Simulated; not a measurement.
# Quasiparticle gap of SnO2 (2H monolayer), part 2 of 2

Wanted: the gap of SnO2 (2H monolayer) with a many-body correction, and the time that it takes.

PBEsol, then G0W0 on it, plane waves, PAW. Known limits of the many-body steps: finite bands, screening cutoff and k mesh; no spin-orbit coupling in G0W0; screening cutoff under 40 eV in some runs; crude mesh.

So far. Step 3 (Bands along the symmetry lines): Over mesh and path the gap is 0.692 eV, from k = (0.333, 0.333, 0.000) to k = Γ. The least direct gap found is 1.418 eV, at k = Γ. The program's warnings for this run: xc potential rough in thin density.

In doubt: masses and optical values from hybrid runs of this build are listed as unsure (in some of the runs), which bears on the screening that GW takes from such a start.

## (4) One-shot GW

G0W0 replaces the xc potential by a self-energy built once from the orbitals of the start. Levels are corrected in the window of bands that the input names, at points of the mesh.

This step: G0W0 on PBEsol, plane waves, PAW; PAW set soft_1.

input.yaml reads:

```yaml
crystal:
  lattice:
    - [3.0633657874, 0.0, 0.0]
    - [-1.5316828937, 2.652952593, 0.0]
    - [0.0, 0.0, 28.1]
  atoms:
    - { symbol: Sn, position: [0.3333333333, 0.6666666667, 0.5] }
    - { symbol: O, position: [0.6666666667, 0.3333333333, 0.5434533073] }
    - { symbol: O, position: [0.6666666667, 0.3333333333, 0.4565466927] }
  periodic: [true, true, false]
kpoints:
  mp_grid: { grid: [6, 6, 1] }
hamiltonian:
  xc: pbesol
  pseudopotentials: { kind: paw, paw: { folder: soft_1 }, xc_functional: pbe }
scf:
  occupations: { method: fixed }
  convergence: { dr2_threshold: 1.0e-10 }
gw:
  n_empty_bands: 442
  ecut_chi: 90.0
  qp_bands: [v2, c2]
  qp_kpoints: band_edges
  screening: { model: contour_deformation }
```

Run with:

```
$ dft run input.yaml --threads 8 --pin off --max-ram 17510MiB --backend cpu --events-out ev --progress --plain --runs-dir out
```

Numbers of over 12 decimals in the logs are rounded to 6 here.

The program printed:

```text
[...]
Crystal: 3 atoms, lattice volume = 228.368 Å³
Basis set: ecut = 420 eV, 4437 PW (Γ)
Bands: 17, of which v1, the nominal top of the filled ones, is band 13 counted from 1 (12 counted from 0)
Symmetry: 12 space group operations
[...]
k-points: 7 of 36 (time reversal used)
[...]
SCF iter   1: F=—  HF=-7072.194421 eV  |F-HF|=—  |Δ(HF+E_count)|=         —  Δρ=5.88e-2  dr2=9.62e0  ethr=3.10e-3  ⟨swp⟩=7.1  Hψ=693  notcnv=0  defer=14
[...]
SCF iter  10: F=-7069.608111 eV  HF=-7069.608111 eV  |F-HF|=4.91e-11  |Δ(HF+E_count)|=  8.74e-10  Δρ=1.32e-7  dr2=3.65e-11  ethr=1.00e-12  ⟨swp⟩=12.4  Hψ=894  notcnv=0
SCF 1 converged in 10 iterations: F = -7069.608111 eV  dr2 = 3.65e-11
[...]
WARN: eigensolver did not converge (k=6): 2 band(s) unlocked after 6 eigensolves, warm-restarted (20 sweeps on the last) at ethr=1.02e-11 eV (storage-precision floor; scheduled 1.00e-12 eV) (lowest unlocked band 458, counted from 0; max residual 2.65e-4 eV among the unlocked bands, 2.65e-4 eV over every band; other slots of this pass that fall short are told together in one closing line; warning suppressed until the next SCF loop or pass starts)
G₀W₀ screening: q 1/7
[... further progress lines ...]
SCF converged after 10 iterations
Free energy (F): -7069.608111 eV
[...]
Internal energy: -7069.608111 eV  (E = F + TS)
E sigma→0 (E₀):  -7069.608111 eV
Fermi energy:    -8.508514 eV
[...]
--- Band table (eV; the first three rows and the last of 7) ---
  k-point 0: bands = [... 9 lower, -9.8868, -9.3308, -9.3308, -9.2342, -7.8173, -2.6898, -0.2674, -0.0614]
  k-point 1: bands = [... 9 lower, -10.2735, -10.2516, -9.3744, -9.0726, -6.5788, -1.4868, -0.0448, 0.3788]
  k-point 2: bands = [... 9 lower, -11.6996, -10.9351, -9.4596, -8.7465, -5.2440, -2.7528, 0.4127, 1.8748]
  k-point 6: bands = [... 9 lower, -11.9016, -11.6016, -10.5024, -8.5085, -3.6554, -3.5773, 1.4839, 2.0886]
--- G₀W₀: contour deformation, 7 samples at zero and on the imaginary axis and 3 off it, 36 q-points, 442 empty bands' worth ---
  eigenvalues of the whole cell's RPA ε∞ on this k-mesh (on a slab, of 1 + 4πα/V) = 1.1174, 1.9239, 1.9239; static W/v taken at q = 0 is 0.675404
  band pass: the eigensolver left bands unlocked in 1 slot; of largest residual, k=6: 1 band unlocked, the lowest band 459 (counted from 1), max residual 2.18e-4 eV over all its bands; `*` marks the rows of those k-points, and any row can be off: every row's sums read bands of every k-point
  gw.qp_kpoints: band_edges: 7 of 7 stored k-points solved, in 1 pass; an edge of the gap read off the rows below is read off those points alone
  `?` marks the rows in doubt; gw_qp.tsv's column doubts and the gw_qp event give each row's grounds
    ik  band        ε_KS         Σx   Σc(E_QP)       V_xc       Z   E_QP_lin       E_QP  E_QP is
     0    12     -9.3308   -25.6826     4.0828   -20.9151  0.7045   -10.0339   -10.0156  root
     0    13     -9.2342   -25.1374     4.8653   -19.4596  0.6872   -10.0798   -10.0467  root
     0    14     -7.8173   -14.2270    -1.8448   -17.1132  0.7445    -6.7449    -6.7758  root
     0    15     -2.6898    -8.3695    -3.8134   -13.2283  0.7992    -1.6150    -1.6443  root
     1    12     -9.3744   -25.7363     4.1045   -20.9359  0.7047   -10.0898   -10.0703  root
     1    13     -9.0726   -25.3725     4.8440   -19.7213  0.6885    -9.9108    -9.8798  root
     1    14     -6.5788   -15.1544    -2.2493   -18.5953  0.7432    -5.3274    -5.3872  root
     1    15     -1.4868    -8.9260    -3.9400   -13.9888  0.7906    -0.3024    -0.3640  root
     2    12     -9.4596   -25.8341     4.1411   -20.9781  0.7041   -10.1959   -10.1745  root
     2    13     -8.7465   -25.9609     4.8107   -20.3669  0.6918    -9.5570    -9.5298  root
     2    14     -5.2440   -14.3502    -3.1517   -18.8147  0.7455    -3.8386    -3.9312  root
     2    15     -2.7528   -10.8410    -4.2996   -16.4183  0.7570    -1.3860    -1.4752  root
     3    12     -9.5011   -25.8775     4.1548   -20.9989  0.7040   -10.2470   -10.2251  root
     3    13     -8.5769   -26.2781     4.7918   -20.7185  0.6932    -9.3702    -9.3447  root
     3    14     -4.5717   -12.6169    -3.7515   -17.6711  0.7692    -3.1774    -3.2690  root
     3    15     -4.0224   -12.8841    -3.6321   -17.8374  0.7476    -2.6040    -2.7012  root
     4    12     -9.6138   -25.5870     4.1752   -20.6825  0.7027   -10.3668   -10.3431  root
     4    13     -8.8232   -25.8370     4.8093   -20.2391  0.6914    -9.6401    -9.6119  root
     4    14     -5.3725   -15.1747    -2.9328   -19.4353  0.7371    -3.9477    -4.0448  root
     4    15     -1.7235   -10.9249    -4.6620   -16.8970  0.7497    -0.2976    -0.4134  root ?
     5    12     -9.9355   -25.3639     4.2235   -20.3737  0.6992   -10.7285   -10.7022  root
     5    13     -8.5823   -26.2828     4.7992   -20.7140  0.6932    -9.3776    -9.3519  root
     5    14     -4.3433   -14.3836    -3.5306   -19.3111  0.7431    -2.8266    -2.9464  root ?
     5    15     -3.2954   -12.4026    -4.0337   -17.7767  0.7528    -1.8448    -1.9551  root ?
     6    12    -10.5024   -24.8897     4.3360   -19.7317  0.7060   -11.3693   -11.3244  root *
     6    13     -8.5085   -26.4270     4.8016   -20.8618  0.6936    -9.2970    -9.2721  root *
     6    14     -3.6554   -12.0263    -3.7674   -17.0836  0.7511    -2.2738    -2.3654  root *
     6    15     -3.5773   -15.3186    -3.9555   -20.8137  0.7392    -1.8690    -2.0377  root * ?
```

Wall time 1.8 min (8 threads of Arm Neoverse V2, shared host); peak memory 5.5 GiB; 13 min of CPU time.

Numbers from this step:

- bands summed: 455
- plane waves in the screening matrix: 457
- q-points in the mesh: 36
- G0W0 gap over the corrected points: 2.496 eV
- k of the valence top: 0.3333, 0.3333, 0
- k of the conduction bottom: 0, 0, 0
- starting gap on the mesh: 0.6913 eV
- Z at the valence top: 0.6936
- Z at the conduction bottom: 0.7445
- least direct G0W0 gap over the corrected points: 3.240 eV

Over all 7 irreducible mesh points the G0W0 gap is 2.496 eV, from k = (0.333, 0.333, 0.000) to k = Γ. The PBEsol gap of this run on the mesh is 0.691 eV. The two states that bound the G0W0 gap lie that far apart at the start, so the correction of the gap is 2.496 − 0.691 = +1.805 eV. The start of this run differs from the step before in mesh (9×9×1 and 6×6×1). The program's warnings for this run: eigensolver not converged; metallic iterate. The program marks 4 of the 28 corrected levels as in doubt (energies apart, Σc rises), neither edge state among them.

Labels follow the order of the start: v1 is the top filled band, c1 the lowest empty one; levels that stay degenerate share a row, the window can cut a multiplet, doubted levels are not marked in this list, bands outside the window were not corrected, and the list may be a part of the corrected levels. Levels before and after the correction, in eV, zero at the valence-band top of each column:

|  | conduction bottom | valence top |
| --- | --- | --- |
| Kohn-Sham | 0.69 | 0.00 |
| G0W0 | 2.50 | 0.00 |

|  | level | occupation | energy (eV) |
| --- | --- | --- | --- |
| Kohn-Sham | Γ v2 | 2 | -0.822 |
| Kohn-Sham | Γ v1 | 2 | -0.726 |
| Kohn-Sham | Γ c1 | 0 | 0.691 |
| Kohn-Sham | Γ c2 | 0 | 5.819 |
| Kohn-Sham | (0.333 0.333 0) v2 | 2 | -1.994 |
| Kohn-Sham | (0.333 0.333 0) v1 | 2 | 0.000 |
| Kohn-Sham | (0.333 0.333 0) c1 | 0 | 4.853 |
| Kohn-Sham | (0.333 0.333 0) c2 | 0 | 4.931 |
| G0W0 | Γ v2 | 2 | -0.743 |
| G0W0 | Γ v1 | 2 | -0.775 |
| G0W0 | Γ c1 | 0 | 2.496 |
| G0W0 | Γ c2 | 0 | 7.628 |
| G0W0 | (0.333 0.333 0) v2 | 2 | -2.052 |
| G0W0 | (0.333 0.333 0) v1 | 2 | 0.000 |
| G0W0 | (0.333 0.333 0) c1 | 0 | 6.907 |
| G0W0 | (0.333 0.333 0) c2 | 0 | 7.234 |

The parts of the quasiparticle energy for the two states that bound the G0W0 gap, in eV on the run's own scale (QP = start + Σx + Σc − Vxc, with Σc at the quasiparticle energy):

| edge | k | band | start | Σx | Σc | Vxc | Z | QP |
| --- | --- | --- | --- | --- | --- | --- | --- | --- |
| valence top | (0.333, 0.333, 0.000) | 13 | −8.508 | −26.427 | 4.802 | −20.862 | 0.694 | −9.272 |
| conduction bottom | Γ | 14 | −7.817 | −14.227 | −1.845 | −17.113 | 0.745 | −6.776 |

## (5) Spin-orbit coupling in PBEsol

This run has two-component orbitals with spin-orbit coupling.

This step: DFT, PBEsol with spin-orbit coupling, plane waves, PAW; PAW set soft_1.

input.yaml reads:

```yaml
crystal:
  lattice:
    - [3.0633657874, 0.0, 0.0]
    - [-1.5316828937, 2.652952593, 0.0]
    - [0.0, 0.0, 28.1]
  atoms:
    - { symbol: Sn, position: [0.3333333333, 0.6666666667, 0.5] }
    - { symbol: O, position: [0.6666666667, 0.3333333333, 0.5434533073] }
    - { symbol: O, position: [0.6666666667, 0.3333333333, 0.4565466927] }
  periodic: [true, true, false]
kpoints:
  mp_grid: { grid: [9, 9, 1] }
  band_path:
    path:
      - [0, 0, 0]
      - [0.5, 0, 0]
      - [0.3333333333333, 0.3333333333333, 0]
      - [0, 0, 0]
    npoints: 10
hamiltonian:
  xc: pbesol
  pseudopotentials: { kind: paw_fr, paw: { folder: soft_1 }, xc_functional: pbe }
scf:
  occupations: { method: fermi_dirac, width: 0.02 }
  n_extra_bands: 10
magnetization:
  noncollinear: true
  spin_orbit: true
output:
  eigenvalues: true
  forces: true
  stress: true
```

The program printed:

```text
[...]
non-collinear run that drives no moment, with spin-orbit: no starting moment large enough to seed its density (crystal.atoms[].spin), no starting occupations that ask for one, no magnetisation constraint and no magnetic field, so the semilocal B_xc is pinned to zero
Crystal: 3 atoms, lattice volume = 228.368 Å³
Basis set: ecut = 420 eV, 4437 PW (Γ), exchange–correlation on 48×48×384 points (8 copies of the dense FFT grid, shifted against one another)
Bands: 36, of which v1, the nominal top of the filled ones, is band 26 counted from 1 (25 counted from 0)
Symmetry: 12 space group operations + 12 with time reversal
[...]
k-points: 12 of 81 (time reversal used)
Projection manifold: j_resolved (fully-relativistic pseudo-atomic orbitals)
[...]
SCF iter   1: F=—  HF=-7074.268833 eV  |F-HF|=—  |Δ(HF+E_count)|=         —  Δρ=5.87e-2  dr2=9.61e0  dr2_m=0.00e0 (ungated)  ethr=3.10e-3  |M|=0.00e0 ∫|m|=0.00e0 μB  |m|>n=0.0e0 m-floor=0.0e0 τ_xc=0.0e0  β_m=0.30  ⟨swp⟩=19.1  Hψ=4408  notcnv=0
[...]
SCF iter   8: F=-7071.694602 eV  HF=-7071.694602 eV  |F-HF|=1.79e-9  |Δ(HF+E_count)|=   3.13e-8  Δρ=2.90e-6  dr2=1.06e-8  dr2_m=0.00e0 (ungated)  ethr=3.85e-10  |M|=0.00e0 ∫|m|=0.00e0 μB  |m|>n=0.0e0 m-floor=0.0e0 τ_xc=0.0e0  ⟨swp⟩=28.9  Hψ=4193  notcnv=0
SCF 1 converged in 8 iterations: F = -7071.694602 eV  dr2 = 1.06e-8
[...]
SCF converged after 8 iterations
Magnetization: |M| = 0.0000 μB,  M = (+0.0000, +0.0000, +0.0000) μB
Absolute magnetization: 0.0000 μB (∫|m|)
  site 0: m = (+0.0000, +0.0000, +0.0000) μB, |m| = 0.0000 μB  (R = 0.89 Å)
  site 1: m = (+0.0000, +0.0000, +0.0000) μB, |m| = 0.0000 μB  (R = 0.89 Å)
  site 2: m = (+0.0000, +0.0000, +0.0000) μB, |m| = 0.0000 μB  (R = 0.89 Å)
Free energy (F): -7071.694602 eV
[...]
Internal energy: -7071.694602 eV  (E = F + TS)
E sigma→0 (E₀):  -7071.694602 eV
Fermi energy:    -8.147174 eV
[...]
--- Forces (eV/Å), atoms counted from 1 ---
  atom   1  Sn    -0.00000000     0.00000000     0.00000000
  atom   2  O      0.00000000    -0.00000000    -0.00051270
  atom   3  O      0.00000000    -0.00000000     0.00051270
  max |Σ_I F_I| component: 3.70e-17 eV/Å
--- 2D stress c σ (N/m, compression-positive) ---
        0.007689       0.000000       0.000000
        0.000000       0.007689       0.000000
        0.000000       0.000000       0.000000
  P = ½ c Tr σ = 0.0077 N/m
--- Band table (eV; the first three rows and the last of 12) ---
  k-point 0: bands = [... 22 lower, -9.3183, -9.3183, -9.2356, -9.2356, -7.8146, -7.8146, -2.7206, -2.7206, ... 6 higher]
  k-point 1: bands = [... 22 lower, -9.3537, -9.3537, -9.1591, -9.1591, -7.1200, -7.1200, -2.1286, -2.1286, ... 6 higher]
  k-point 2: bands = [... 22 lower, -9.4051, -9.4051, -8.9704, -8.9704, -6.0618, -6.0618, -1.1446, -1.1446, ... 6 higher]
  k-point 11: bands = [... 22 lower, -10.5064, -10.4997, -8.5134, -8.5086, -3.7330, -3.5902, -3.5830, -3.5647, ... 6 higher]
  ° read free of the cell's end (the report's vacuum.weakly_bound_levels)
```

Run time: 9.7 s. Hardware: 8 threads; peak memory 1.4 GiB; 73 s of CPU time.

This step gave:

- filled bands: 26
- gap: 0.6940 eV
- valence top at: K
- conduction bottom at: Γ
- least direct gap: 1.421 eV
- cell height: 28.10 Å
- thickness between outer atoms: 2.442 Å
- ionisation potential (top face): 8.509 eV
- electron affinity (top face): 7.815 eV

Over mesh and path the gap is 0.694 eV, from k = (0.333, 0.333, 0.000) to k = Γ. The least direct gap found is 1.421 eV, at k = Γ. PBEsol+SOC against PBEsol: 0.694 − 0.692 = +0.002 eV, with the same mesh, set of files (read in its fully relativistic form for the spin-orbit run) and cutoff, and both edges at the same k points.

## (6) The runs together

Each gap is the least one over the points named; times are wall times on shared hosts, not benchmarks. A G0W0 time includes the run's own self-consistent start. Rows marked * are further runs, not shown as steps, whose inputs differ from the G0W0 step on the same start in the columns given; solver thresholds can differ too.

| level | mesh | files, cutoff | bands summed, screening | points | gap (eV) | valence top | conduction bottom | least direct gap (eV) | time |
| --- | --- | --- | --- | --- | --- | --- | --- | --- | --- |
| PBEsol | 9×9×1 | soft_1 PAW, 420 eV | - | mesh and path | 0.692 | (0.333, 0.333, 0.000) | Γ | 1.418 | 1.7 s |
| PBEsol+SOC | 9×9×1 | soft_1 PAW, 420 eV | - | mesh and path | 0.694 | (0.333, 0.333, 0.000) | Γ | 1.421 | 9.7 s |
| G0W0@PBEsol* | 6×6×1 | soft_1 PAW, 420 eV | 85, 27 eV | all 7 irreducible mesh points | 2.834 | (0.333, 0.333, 0.000) | Γ | 3.423 | 5.6 s |
| G0W0@PBEsol* | 6×6×1 | soft_1 PAW, 420 eV | 218, 54 eV | all 7 irreducible mesh points | 2.521 | (0.333, 0.333, 0.000) | Γ | 3.162 | 20 s |
| G0W0@PBEsol | 6×6×1 | soft_1 PAW, 420 eV | 455, 90 eV | all 7 irreducible mesh points | 2.496 | (0.333, 0.333, 0.000) | Γ | 3.240 | 1.8 min |
| G0W0@PBEsol* | 6×6×1 | soft_1 PAW, 420 eV | 826, 135 eV | all 7 irreducible mesh points | 2.564 | (0.333, 0.333, 0.000) | Γ | 3.292 | 7.5 min |
| G0W0@PBEsol* | 9×9×1 | soft_1 PAW, 420 eV | 218, 54 eV | 11 of 12 irreducible mesh points | 2.605 | (0.333, 0.333, 0.000) | Γ | 3.246 | 67 s |
| G0W0@PBEsol* | 3×3×1 | soft_1 PAW, 420 eV | 218, 54 eV | all 3 irreducible mesh points | 1.825 | (0.333, 0.333, 0.000) | Γ | 2.530 | 6.3 s |

## (7) What came out

```json
{
  "PBEsol gap over mesh and path": "0.692 eV, from k = (0.333, 0.333, 0.000) to k = Γ",
  "G0W0@PBEsol gap over all 7 irreducible mesh points": "2.496 eV, from k = (0.333, 0.333, 0.000) to k = Γ",
  "PBEsol+SOC gap over mesh and path": "0.694 eV",
  "GW settings": "6×6×1 mesh, 442 empty bands, screening to 90 eV, PAW set soft_1 files",
  "known limits": "finite bands, screening cutoff and k mesh; no spin-orbit coupling in G0W0; screening cutoff under 40 eV in some runs; crude mesh"
}
```

In words: Over all 7 irreducible mesh points the G0W0 gap is 2.496 eV, from k = (0.333, 0.333, 0.000) to k = Γ. The PBEsol gap of this run on the mesh is 0.691 eV. The two states that bound the G0W0 gap lie that far apart at the start, so the correction of the gap is 2.496 − 0.691 = +1.805 eV. The valence state moves by −9.272 − (−8.508) = −0.764 eV and the conduction state by −6.776 − (−7.817) = +1.041 eV, on the run's own scale; with 85 bands the edge states move by −0.910 and +1.232 eV, so the split between the edges depends on the bands and cutoff. Both edges that PBEsol shows over mesh and path lie at k points where levels were corrected. Levels at other points were not corrected, so a lower G0W0 gap elsewhere in the zone is not ruled out. From 85 bands and 27 eV to 826 bands and 135 eV the gap moves by 2.564 − 2.834 = −0.270 eV (rung by rung 2.834, 2.521, 2.496, 2.564 eV); bands and screening cutoff rise together, so their parts are not told apart. The gap turns back along the series (2.834, 2.521, 2.496, 2.564 eV), so no line is drawn and the limit is not known. With the 9×9×1 mesh in place of the 6×6×1 mesh and all else as in the G0W0@PBEsol row with 218 bands, the gap differs by 2.605 − 2.521 = +0.084 eV, and that of the start by 0.692 − 0.691 = +0.001 eV. With the 3×3×1 mesh in place of the 6×6×1 mesh and all else as in the G0W0@PBEsol row with 218 bands, the gap differs by 1.825 − 2.521 = −0.696 eV, and that of the start by 0.659 − 0.691 = −0.032 eV. G0W0 on other starts in this series, not shown as steps and not all at these settings: 3.348 eV on HSE06 (6×6×1, soft_1 PAW, 218 bands, 54 eV). PBEsol+SOC against PBEsol: 0.694 − 0.692 = +0.002 eV, with the same mesh, set of files (read in its fully relativistic form for the spin-orbit run) and cutoff, and both edges at the same k points. What spin-orbit coupling does to the G0W0 levels was not computed, so no sum with the G0W0 gap is formed. For the G0W0 step: the program's warnings for this run: eigensolver not converged; metallic iterate. The program marks 4 of the 28 corrected levels as in doubt (energies apart, Σc rises), neither edge state among them. For the further run with 85 bands on the 6×6×1 mesh, the program warns: metallic iterate. For the further run with 218 bands on the 6×6×1 mesh, the program warns: metallic iterate. For the further run with 826 bands on the 6×6×1 mesh, the program warns: metallic iterate. For the further run with 218 bands on the 9×9×1 mesh, the program warns: metallic iterate. For the further run with 218 bands on the 3×3×1 mesh, the program warns: metallic iterate. The G0W0 runs are scalar-relativistic. G0W0 is shown with one set of atomic data (soft_1 PAW), so the error from the files is not known here. A screening cutoff under 40 eV is crude: G0W0@PBEsol with 85 bands at 27 eV. The 3×3×1 mesh is crude for this cell: the images of its supercell lie only 9 Å apart.

[Paths, hosts, dates, memory and timing lines, banners, echoed tables and standing remarks are left out of the program output.]

[Logs are printed without paths, hosts, clocks, repeated set-up lines and the standing remarks that a program may print on its own settings, such as how far it seeks lower states.]

[Runs of the session that timed out or met a known fault of the program may be left out.]

[Cells called generated may have been cut or substituted from an entry of the Crystallography Open Database or the Materials Project.]

[Hosts, paths, dates, database ids (printed as entryN), source tags and the programs' standing remarks are cut or masked in the printed files.]
